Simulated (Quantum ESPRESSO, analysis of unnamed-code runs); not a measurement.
# Calculated records

### Vibrations at Mg_K in KCl (Fm-3m) from displaced atoms (Quantum ESPRESSO)

The cell holds 64 atoms: 31 K, 32 Cl and 1 Mg. Cell: a = 12.704 Å, b = 12.704 Å, c = 12.704 Å, α = 90.0°, β = 90.0°, γ = 90.0°. It derives from KCl. Nearest the centre at fractional (0.500, 0.500, 0.500): Mg57 at 0.01 Å, Cl63 at 2.61 Å, Cl62 at 2.62 Å, Cl31 at 2.62 Å, Cl46 at 2.62 Å, Cl53 at 2.62 Å, Cl61 at 2.62 Å, K50 at 4.47 Å. The cell carries charge +1.

| Quantity | Value |
| --- | --- |
| method | Quantum ESPRESSO plane-wave DFT, PBE, GBRV 1.5 PBE potentials; relaxation of all atoms of a defect supercell at fixed charge in a uniform background (and 2 further levels or steps) |
| program | Quantum ESPRESSO 7.5 and analysis of the unnamed code runs 0.2.0 |
| settings of one run | cutoff 612.256 eV, 264 bands, valence Mg: 10.0, K: 9.0, Cl: 7.0 e, potential kinds Mg: us, K: us, Cl: us |
| cost | 43 runs, 3.2 h in all on 4 MPI ranks of Arm Neoverse V1, shared host (the runs of this entry) |
| notes | The cell carries charge +1 in a uniform background. The program’s warnings: negative rho. Limits: harmonic modes at zero temperature, one cell at the zone centre, and PBE’s own bond lengths, which move frequencies by a few per cent; hydrogen in a bridge or a short hydrogen bond is strongly anharmonic, and modes on the outer displaced atoms depend on the cut. |
| atoms displaced | 7 |
| highest modes | 209, 207, 205, 178 cm⁻¹ |
| highest mode lies on | Mg57, share 0.87 |

The highest mode lies at 209 cm⁻¹, with a share of 0.87 on Mg57. In the relaxed cell the nearest neighbours of Mg57 are Cl31 at 2.61 Å, Cl63 at 2.61 Å and Cl62 at 2.61 Å.

[Hosts, paths, dates, database ids (printed as entryN), source tags and the programs' standing remarks are cut or masked in the printed files.]
